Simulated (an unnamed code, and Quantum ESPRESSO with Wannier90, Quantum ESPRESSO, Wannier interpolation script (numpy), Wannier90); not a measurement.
**free-standing square Fe monolayer, spacing 2.394 A in the unnamed code and in Quantum ESPRESSO with Wannier90**

Aim: run one cell of free-standing square Fe monolayer, spacing 2.394 A through two programs and see how far the Hall conductivities agree.

Method: PBE, plane waves, spinors with spin–orbit coupling; Wannier interpolation on the unnamed code's states, and Quantum ESPRESSO with Wannier90.

Most raw output is cut from this account.

## 1. The starting structure

The cell holds 1 atom: 1 Fe. Its edges and angles: a = 2.394 Å, b = 2.394 Å, c = 14.000 Å, α = 90.0°, β = 90.0°, γ = 90.0°. model lattice. Vacuum lies along c.

 

## 2. Self-consistent run, the unnamed code

Anomalous and spin Hall currents need spin–orbit coupling here, so the states are spinors from the start. The run fixes the density and the energy scale for the windows of the Wannier step. With the coupling on, the direction of the moments lowers the symmetry and decides which components may be finite. A path through the zone is solved too, as a test for the model.

Starting order: parallel moments, majority spin along (0.00, 0.00, 1.00).

input.yaml

```yaml
crystal:
  lattice:
    - [2.394, 0.0, 0.0]
    - [0.0, 2.394, 0.0]
    - [0.0, 0.0, 14.0]
  atoms:
    - { symbol: Fe, position: [0.0, 0.0, 0.5], spin: 2.8, spin_axis: [0.0, 0.0, 1.0] }
kpoints:
  mp_grid: { grid: [11, 11, 1] }
  band_path:
    path: [[0.0, 0.0, 0.0], [0.0, 0.5, 0.0], [0.5, 0.5, 0.0], [0.0, 0.0, 0.0]]
    npoints: 15
scf:
  occupations: { method: fermi_dirac, width: 0.05 }
  n_extra_bands: 12
  max_iter: 120
  mixing: { algorithm: broyden, beta: 0.5, ndim: 2 }
hamiltonian:
  xc: pbe
  pseudopotentials: { kind: nc_fr }
magnetization:
  noncollinear: true
  spin_orbit: true
basis:
  ecutwfc: 980.0
output:
  write_bands: true
  eigenvalues: true
checkpoint:
  write: ck
```

On the command line:

```bash
dft run input.yaml --threads 2 --pin off --max-ram 6144MiB --backend cpu --events-out ev --progress --plain --runs-dir out
```

Elapsed: 40 s, on 2 threads of Arm Neoverse V2, shared host; peak memory 0.67 GiB; 79 s of CPU time.

This step gave:

```yaml
fermi_energy: -1.010 eV
magnetization: 2.941 μB
```

The run ends ferromagnetic, in the typed pattern.

The cutoff lies under the one recommended for these potentials, to save time; total energies need not be converged at it.

## 3. Overlaps and projections

The dense sums are done on a tight-binding model made from this coarse mesh. The frozen window covers the Fermi energy, where the model has to be best; the outer window reaches high to give the trial orbitals states to project on.

Trial orbitals: Fe 4s, Fe 4p and Fe 3d (18 spinor functions). The windows are counted from the Fermi energy of the run before: outer to 38.0 eV above it, frozen to 3.0 eV.

input.yaml, the sections that differ from step 2:

```yaml
kpoints:
  mp_grid: { grid: [11, 11, 1] }
checkpoint:
  read: ck
  post_process_only: true
output:
  wannier:
    kmesh: [6, 6, 1]
    projections:
      - { species: Fe, l: s, shell: 4 }
      - { species: Fe, l: p, shell: 4 }
      - { species: Fe, l: d, shell: 3 }
    seedname: w
    disentanglement:
      window: [-6.84, 36.99]
      frozen_window: [-6.84, 1.99]
      conv_tol: 1.0e-07
      mix: 1.0
    minimise: true
    conv_tol: 1.0e-05
    max_iter: 1500
    write_tb: true
    ahc: { kmesh: [18, 18, 1], sigma_tolerance_s_per_cm: 50.0 }
# crystal, scf, hamiltonian, magnetization, basis: as in step 2
```

The job ended after 2 min (2 threads; peak memory 1.1 GiB; 4 min of CPU time).

Numbers from this step:

```
gauge-invariant spread                         : 14.20 Å²
total spread                                   : 19.39 Å²
line searches of the spread                    : 59
subspace iterations                            : 61
mean miss of frozen states between mesh points : 0.01808 eV
```

## 4. Sums over the zone

Now the model is summed over the zone. Several meshes show the convergence; the finer ones use the symmetry of the state to skip equivalent points.

A script picks the subspace from the projections, lowers the spread by a short descent, and takes spin and orbital operators from the orthonormalised projections. Pairs of states closer than 0.02 eV are damped in the spin and orbital sums (the key broadening serves the optics alone). Meshes are rounded to multiples of the Wannier mesh, and the results are averaged over the point group, which imposes its zeros and equalities. The tops of the windows are set anew from the energies on the Wannier mesh. The cell holds 14.0 Å along the normal, vacuum included. Logs give S/cm of that cell; tables and results give the sheet's conductance, and components with a current or field along the normal have no meaning. The axis is that of the majority spin, which the programs print as a positive magnetization.

berry.in

```
seed = w
model = projections
fermi_energy = -1.00953
temperature = 200
threads = 2
electrons = 8
moments = 0.000 -0.000 2.811
meshes = 66 66 1  144 144 1  216 216 1
reduce_mesh = true
outer_window = -6.84 35.01
frozen_window = -6.84 1.99
subspace_iterations = 15
spread_steps = 150
start = atomic
broadening = 0.1
plane = -0.5 -0.5 -0.0  1 0 0  0 1 0
plane_points = 61
node_window = 0.2
node_mesh = 14
tight_binding_limit = true
bands_file = bands.tsv
path = 0 0 0  0 0.5 0  0.5 0.5 0  0 0 0
check_window = 1.5
```

On the command line:

```bash
python berry.py berry.in
```

Run time: 9.1 s. Hardware: 2 threads; peak memory 0.23 GiB.

Counting electrons on the dense mesh moves the Fermi energy by +22 meV from the typed one; the mesh and smearing of the self-consistent run and the miss of the model all enter. All sums of the script use the moved value.

The model follows the run's bands within 1.5 eV of the Fermi energy to 31 meV r.m.s. and 313 meV at worst, inside the 50 and 400 meV that were set as limits.

On the meshes from coarse to fine the Hall conductance at 200 K reads -0.899, -0.897 and -0.896 e²/h. The last step changes it by under 1 %, so at the Fermi energy the sum has settled for this model.

On the meshes from coarse to fine the spin Hall component z:xy at 200 K reads -0.198, -0.198 and -0.198 (hbar/e) e²/h. The last step changes it by under 1 %, so at the Fermi energy the sum has settled for this model.

T = 200 K, mesh [216, 216, 1]. Anomalous Hall conductivity, xy against shift of the Fermi energy, zero at the neutral filling:

```csv
shift of the Fermi energy (eV),"anomalous Hall conductivity, xy (e²/h)"
-1.50,-1.25
-1.40,-0.814
-1.30,-0.301
-1.20,-0.215
-1.10,-0.196
-1.00,-0.188
-0.90,-0.01
-0.80,-0.123
-0.65,-0.485
-0.55,-1.64
-0.45,-0.92
-0.35,-0.562
-0.25,-0.902
-0.15,-1.35
-0.05,-0.953
0.00,-0.895
0.05,-0.512
0.15,-0.195
0.25,-0.148
0.35,-0.127
0.45,-0.051
0.55,0.042
0.65,-0.065
0.80,-0.073
0.90,-0.077
1.00,-0.08
1.10,-0.081
1.20,-0.064
1.30,-0.072
1.40,-0.083
1.50,-0.082
```

T = 200 K, mesh [216, 216, 1]. Table of spin Hall conductivity, z:xy by shift of the Fermi energy, zero at the neutral filling:

```csv
shift of the Fermi energy (eV),"spin Hall conductivity, z:xy ((hbar/e) e²/h)"
-1.50,0.562
-1.40,0.317
-1.30,0.064
-1.20,0.043
-1.10,0.02
-1.00,-0.004
-0.90,-0.102
-0.80,-0.116
-0.65,-0.199
-0.55,-0.73
-0.45,-0.392
-0.35,-0.156
-0.25,-0.115
-0.15,-0.407
-0.05,-0.227
0.00,-0.198
0.05,-0.125
0.15,-0.056
0.25,-0.039
0.35,-0.031
0.45,-0.048
0.55,-0.08
0.65,-0.038
0.80,-0.028
0.90,-0.026
1.00,-0.024
1.10,-0.025
1.20,-0.017
1.30,-0.021
1.40,-0.026
1.50,-0.02
```

## 5. SCF on spinors, Quantum ESPRESSO

The second program starts from the same cell and the same pattern of moments (typed as fractions of the valence charge, somewhat larger).

Starting order: parallel moments, majority spin along (0.00, 0.00, 1.00).

scf.in

```
&control
  calculation = 'scf', prefix = 'w', outdir = './tmp', pseudo_dir = './pseudo'
/
&system
  ibrav = 0, nat = 1, ntyp = 1
  ecutwfc = 62
  occupations = 'smearing', smearing = 'gauss', degauss = 0.009996
  nbnd = 29
  noncolin = .true., lspinorb = .true.
  starting_magnetization(1) = 0.262, angle1(1) = 0.0000, angle2(1) = 0.0000
/
&electrons
  conv_thr = 1e-09, mixing_beta = 0.4, mixing_mode = 'plain', electron_maxstep = 100
/
CELL_PARAMETERS angstrom
 2.39400000 0.00000000 0.00000000
 0.00000000 2.39400000 0.00000000
 0.00000000 0.00000000 14.00000000
ATOMIC_SPECIES
 Fe 1.0 Fe.upf
ATOMIC_POSITIONS crystal
 Fe 0.00000000 0.00000000 0.50000000
K_POINTS automatic
 9 9 1 0 0 0
```

On the command line:

```bash
OMP_NUM_THREADS=1 mpirun -n 2 pw.x -nk 2 -in scf.in > scf.out
```

Numbers from this step:

* Fermi energy: -0.9989 eV
* magnetization: 0, 0, 2.83 μB
* absolute magnetization: 2.97 μB

The run ends ferromagnetic, in the typed pattern.

## 6. States on the Wannier mesh

This interface needs every point of a uniform mesh, without symmetry, and many empty states for the outer window.

nscf.in

```
&control
  calculation = 'nscf', prefix = 'w', outdir = './tmp', pseudo_dir = './pseudo', verbosity = 'low'
/
&system
  ibrav = 0, nat = 1, ntyp = 1
  ecutwfc = 62
  occupations = 'smearing', smearing = 'gauss', degauss = 0.009996
  nbnd = 89
  noncolin = .true., lspinorb = .true.
  starting_magnetization(1) = 0.262, angle1(1) = 0.0000, angle2(1) = 0.0000
  nosym = .true., noinv = .true.
/
&electrons
  conv_thr = 1e-09, mixing_beta = 0.4, mixing_mode = 'plain', electron_maxstep = 100, diago_full_acc = .true.
/
CELL_PARAMETERS angstrom
 2.39400000 0.00000000 0.00000000
 0.00000000 2.39400000 0.00000000
 0.00000000 0.00000000 14.00000000
ATOMIC_SPECIES
 Fe 1.0 Fe.upf
ATOMIC_POSITIONS crystal
 Fe 0.00000000 0.00000000 0.50000000
K_POINTS crystal
36
 0.0000000000 0.0000000000 0.0000000000 0.02777778
 0.0000000000 0.1666666667 0.0000000000 0.02777778
 0.0000000000 0.3333333333 0.0000000000 0.02777778
 ... (the rest of the uniform mesh)
```

On the command line:

```bash
OMP_NUM_THREADS=1 mpirun -n 2 pw.x -nk 2 -in nscf.in > nscf.out
```

## 7. The interface to Wannier90

Overlaps between neighbouring points give spreads and the position operator; the spin matrices serve the spin current.

pw2wan.in

```
&inputpp
  outdir = './tmp', prefix = 'w', seedname = 'w'
  write_mmn = .true., write_amn = .true., write_spn = .true., spn_formatted = .true.
/
```

On the command line:

```bash
OMP_NUM_THREADS=1 mpirun -n 2 pw2wannier90.x -in pw2wan.in > pw2wannier90.out
```

## 8. Wannier90

The subspace is chosen for smoothness across the zone with the frozen states kept; with no localisation steps the functions are the projections of the trial orbitals on that subspace.

w.win

```
num_wann = 18
num_bands = 81
exclude_bands = 1-8
dis_win_max = 27.49
dis_froz_max = 2.0
dis_num_iter = 100
dis_conv_tol = 1e-7
dis_mix_ratio = 0.8
num_iter = 0
conv_tol = 1e-6
conv_window = 4
num_print_cycles = 50
guiding_centres = true
spinors = true
spn_formatted = true
write_u_matrices = true
begin projections
f=0.000000,0.000000,0.500000:s;p;d
end projections
begin unit_cell_cart
ang
 2.39400000 0.00000000 0.00000000
 0.00000000 2.39400000 0.00000000
 0.00000000 0.00000000 14.00000000
end unit_cell_cart
begin atoms_frac
Fe 0.00000000 0.00000000 0.50000000
end atoms_frac
mp_grid = 6 6 1
begin kpoints
 0.0000000000 0.0000000000 0.0000000000
 0.0000000000 0.1666666667 0.0000000000
 0.0000000000 0.3333333333 0.0000000000
 ... (the rest of the uniform mesh)
end kpoints
```

On the command line:

```bash
OMP_NUM_THREADS=1 mpirun -n 2 wannier90.x w > wannier90.out
```

Wannier90's subspace iteration was stopped at its cap, which is common practice; the check of the interpolation is the first test of the model.

This step gave:

* gauge-invariant spread: 16.30 Å²
* diagonal spread: 0.6902 Å²
* off-diagonal spread: 9.574 Å²
* total spread: 26.56 Å²

Interpolated by postw90 (geninterp) along a path through the zone, the model misses the run's bands near the Fermi energy by 38 meV r.m.s. (261 meV at most).

## 9. Berry-phase sums

The same sums are made on Wannier90's model.

A script takes Wannier90's subspace and gauge as they are, with no iterations of its own, and reads the exact spin matrices. Pairs of states closer than 0.02 eV are damped in the spin and orbital sums (the key broadening serves the optics alone). Meshes are rounded to multiples of the Wannier mesh, and the results are averaged over the point group, which imposes its zeros and equalities. The cell holds 14.0 Å along the normal, vacuum included. Logs give S/cm of that cell; tables and results give the sheet's conductance, and components with a current or field along the normal have no meaning. The axis is that of the majority spin, which the programs print as a positive magnetization.

berry.in

```
seed = w
model = wannier90
reduce_mesh = true
fermi_energy = -0.99885
temperature = 200
threads = 2
electrons = 8
moments = -0.000 0.000 2.782
meshes = 66 66 1  144 144 1  216 216 1
outer_window = -6.9 27.49
frozen_window = -6.9 2.0
broadening = 0.05
plane = -0.5 -0.5 -0.0  1 0 0  0 1 0
plane_points = 61
node_window = 0.2
node_mesh = 14
```

On the command line:

```bash
python berry.py berry.in
```

The job ended after 6.3 s (2 threads; peak memory 0.16 GiB; 11 s of CPU time).

Counting electrons on the dense mesh moves the Fermi energy by -38 meV from the typed one; the mesh and smearing of the self-consistent run and the miss of the model all enter. All sums of the script use the moved value.

The model follows the run's bands within 1.5 eV of the Fermi energy to 38 meV r.m.s. and 261 meV at worst, inside the 50 and 400 meV that were set as limits.

On the meshes from coarse to fine the Hall conductance at 200 K reads -0.931, -0.925 and -0.924 e²/h. The last step changes it by under 1 %, so at the Fermi energy the sum has settled for this model.

On the meshes from coarse to fine the spin Hall component z:xy at 200 K reads -0.221, -0.220 and -0.220 (hbar/e) e²/h. The last step changes it by under 1 %, so at the Fermi energy the sum has settled for this model.

## 10. Side by side

Potentials: norm-conserving in the unnamed code, norm-conserving in Quantum ESPRESSO (the same PseudoDojo files). Cutoffs 980 and 843.6 eV, self-consistent meshes 11×11×1 and 9×9×1, smearing 0.05 and 0.136 eV.

```csv
quantity,unnamed code,Quantum ESPRESSO
"Hall conductivity, xy (e²/h)",-0.896,-0.924
spin Hall conductivity ((hbar/e) e²/h),-0.198,-0.22
"miss along the path near the Fermi energy, r.m.s. (eV)",0.03127,0.0379
```

The runs together. Table of anomalous Hall conductivity by shift of the Fermi energy, zero at the neutral filling:

```csv
shift of the Fermi energy (eV),unnamed code (e²/h),Quantum ESPRESSO (e²/h)
-1.50,-1.25,-1.51
-1.40,-0.814,-1.04
-1.30,-0.301,-0.531
-1.20,-0.215,-0.219
-1.10,-0.196,-0.201
-1.00,-0.188,-0.197
-0.90,-0.01,-0.086
-0.80,-0.123,-0.133
-0.65,-0.485,-0.688
-0.55,-1.64,-1.77
-0.45,-0.92,-0.568
-0.35,-0.562,-0.508
-0.25,-0.902,-0.829
-0.15,-1.35,-1.23
-0.05,-0.953,-0.824
0.00,-0.895,-0.924
0.05,-0.512,-0.73
0.15,-0.195,-0.244
0.25,-0.148,-0.178
0.35,-0.127,-0.149
0.45,-0.051,-0.069
0.55,0.042,-0.046
0.65,-0.065,-0.068
0.80,-0.073,-0.074
0.90,-0.077,-0.075
1.00,-0.08,-0.076
1.10,-0.081,-0.076
1.20,-0.064,-0.068
1.30,-0.072,-0.095
1.40,-0.083,-0.117
1.50,-0.082,-0.169
```

## 11. Size in conductance quanta

The log gives -255.8 S/cm for a cell 14.00 Å high. A sheet's conductance is that value times the height: -255.8 S/cm × 14.00×10⁻⁸ cm = -3.581×10⁻⁵ S. One quantum is e²/h = 3.874×10⁻⁵ S, so the sheet carries -0.924 e²/h, whatever the vacuum.

## 12. Summary of results

| Quantity | Value |
| --- | --- |
| Hall conductivity, xy, the unnamed code | -0.896 e²/h |
| Hall conductivity, xy, Quantum ESPRESSO | -0.924 e²/h |
| spin Hall conductivity, the unnamed code | -0.198 (hbar/e) e²/h |
| spin Hall conductivity, Quantum ESPRESSO | -0.22 (hbar/e) e²/h |

The Hall conductivities, -0.896 and -0.924, differ by 3.0 % of the larger. The spin Hall conductivities, -0.198 and -0.22, differ by 10.0 % of the larger. A shift of the Fermi energy by ±0.1 eV moves the largest component of the unnamed-code model between -1.03 and -0.268 e²/h, so doping, disorder or another functional can change it much. Leaving out the off-diagonal position elements (the tight-binding limit) moves the Hall vector by 0.47 %. Over the scan the two curves (xy) lie furthest apart at a shift of -0.50 eV (-1.71 against -0.965), which is 42 % of the larger curve's peak. Both models are summed by one script on like meshes, so this tests the states and the Wannier functions, not the sum. The spin operators differ too: projected for the unnamed code, exact for Quantum ESPRESSO. The self-consistent runs give net moments of 2.94 and 2.83 μB a cell. In the results only the spin Hall component with the spin along the moments is given; where spin–orbit splittings are small, it also hangs on the damping of close pairs (0.02 eV here). Only the intrinsic part is computed; wherever there are carriers, scattering adds side-jump and skew parts of either sign. The typed magnetic state was kept; it was not shown to be the lowest, and a real sample may order otherwise. The atoms were not relaxed.

[Logs and program files are shortened in this print: banners, set-up blocks, solver, clock and traceback lines can be left out without a mark of their own.]

[Logs are printed without paths, hosts, clocks, repeated set-up lines and the standing remarks that a program may print on its own settings, such as how far it seeks lower states.]

[Hosts, paths, dates, database ids (printed as entryN), source tags and the programs' standing remarks are cut or masked in the printed files.]

[Where a cell is said to come from a database of computed structures, the database is the Materials Project.]

[Lattice constants of own cells that a recipe calls measured were typed without a cited source.]

[This study's Quantum ESPRESSO runs used version 7.5.]
